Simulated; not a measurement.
Computed results, one entry a study.

```
! title: TeWSe (2H monolayer (Janus)): band gap by G0W0 on HSE06
! method: G0W0 on HSE06, plane waves, PAW; PAW set soft_1 (and 1 further level or step)
! program: unnamed code
! settings of one run: cutoff 420 eV, 6×6×1 k-mesh, PAW set soft 1, empty bands 269, screening cutoff 54 eV, screening contour deformation, QP bands (v2, c2)
! cost: 2 runs, 6.8 min in all on 4 threads of Arm Neoverse V1, shared host (the runs of this entry)
! notes: In doubt: masses and optical values from hybrid runs of this build are listed as unsure (in some of the runs), which bears on the screening that GW takes from such a start. Values taken over the cell’s volume include its vacuum. The structure was relaxed with PBEsol. Limits: coarse mesh for a sheet; no spin-orbit coupling. Bands and cutoff are finite, so the gap is not at the basis limit. The miss can reach some tenths of an eV and take either sign; the mesh is an error of its own. The mesh in the plane is coarse for a sheet; gap and any exciton binding can still move on denser ones.
! HSE06 gap: 1.96 eV, indirect (only 5 meV under the direct gap)
! G0W0 gap on the mesh: 2.34 eV, from k = (0.333, 0.333, 0.000) to k = (0.167, 0.167, 0.000)
! GW settings: 6×6×1 mesh, 269 empty bands, screening to 54 eV, PAW set soft_1 files
! known limits: not at the basis limit; coarse mesh for a sheet; no spin-orbit coupling
CELL_PARAMETERS angstrom
3.38144 0.00000 0.00000
-1.69072 2.92841 0.00000
0.00000 0.00000 30.20000
ATOMIC_POSITIONS crystal
W 0.33333 0.66667 0.50414
Se 0.66667 0.33333 0.55772
Te 0.66667 0.33333 0.44228
```

[Paths, hosts, dates, memory and timing lines, banners, echoed tables and standing remarks are left out of the program output.]

[Logs are printed without paths, hosts, clocks, repeated set-up lines and the standing remarks that a program may print on its own settings, such as how far it seeks lower states.]

[Runs of the session that timed out or met a known fault of the program may be left out.]

[Cells called generated may have been cut or substituted from an entry of the Crystallography Open Database or the Materials Project.]

[Hosts, paths, dates, database ids (printed as entryN), source tags and the programs' standing remarks are cut or masked in the printed files.]
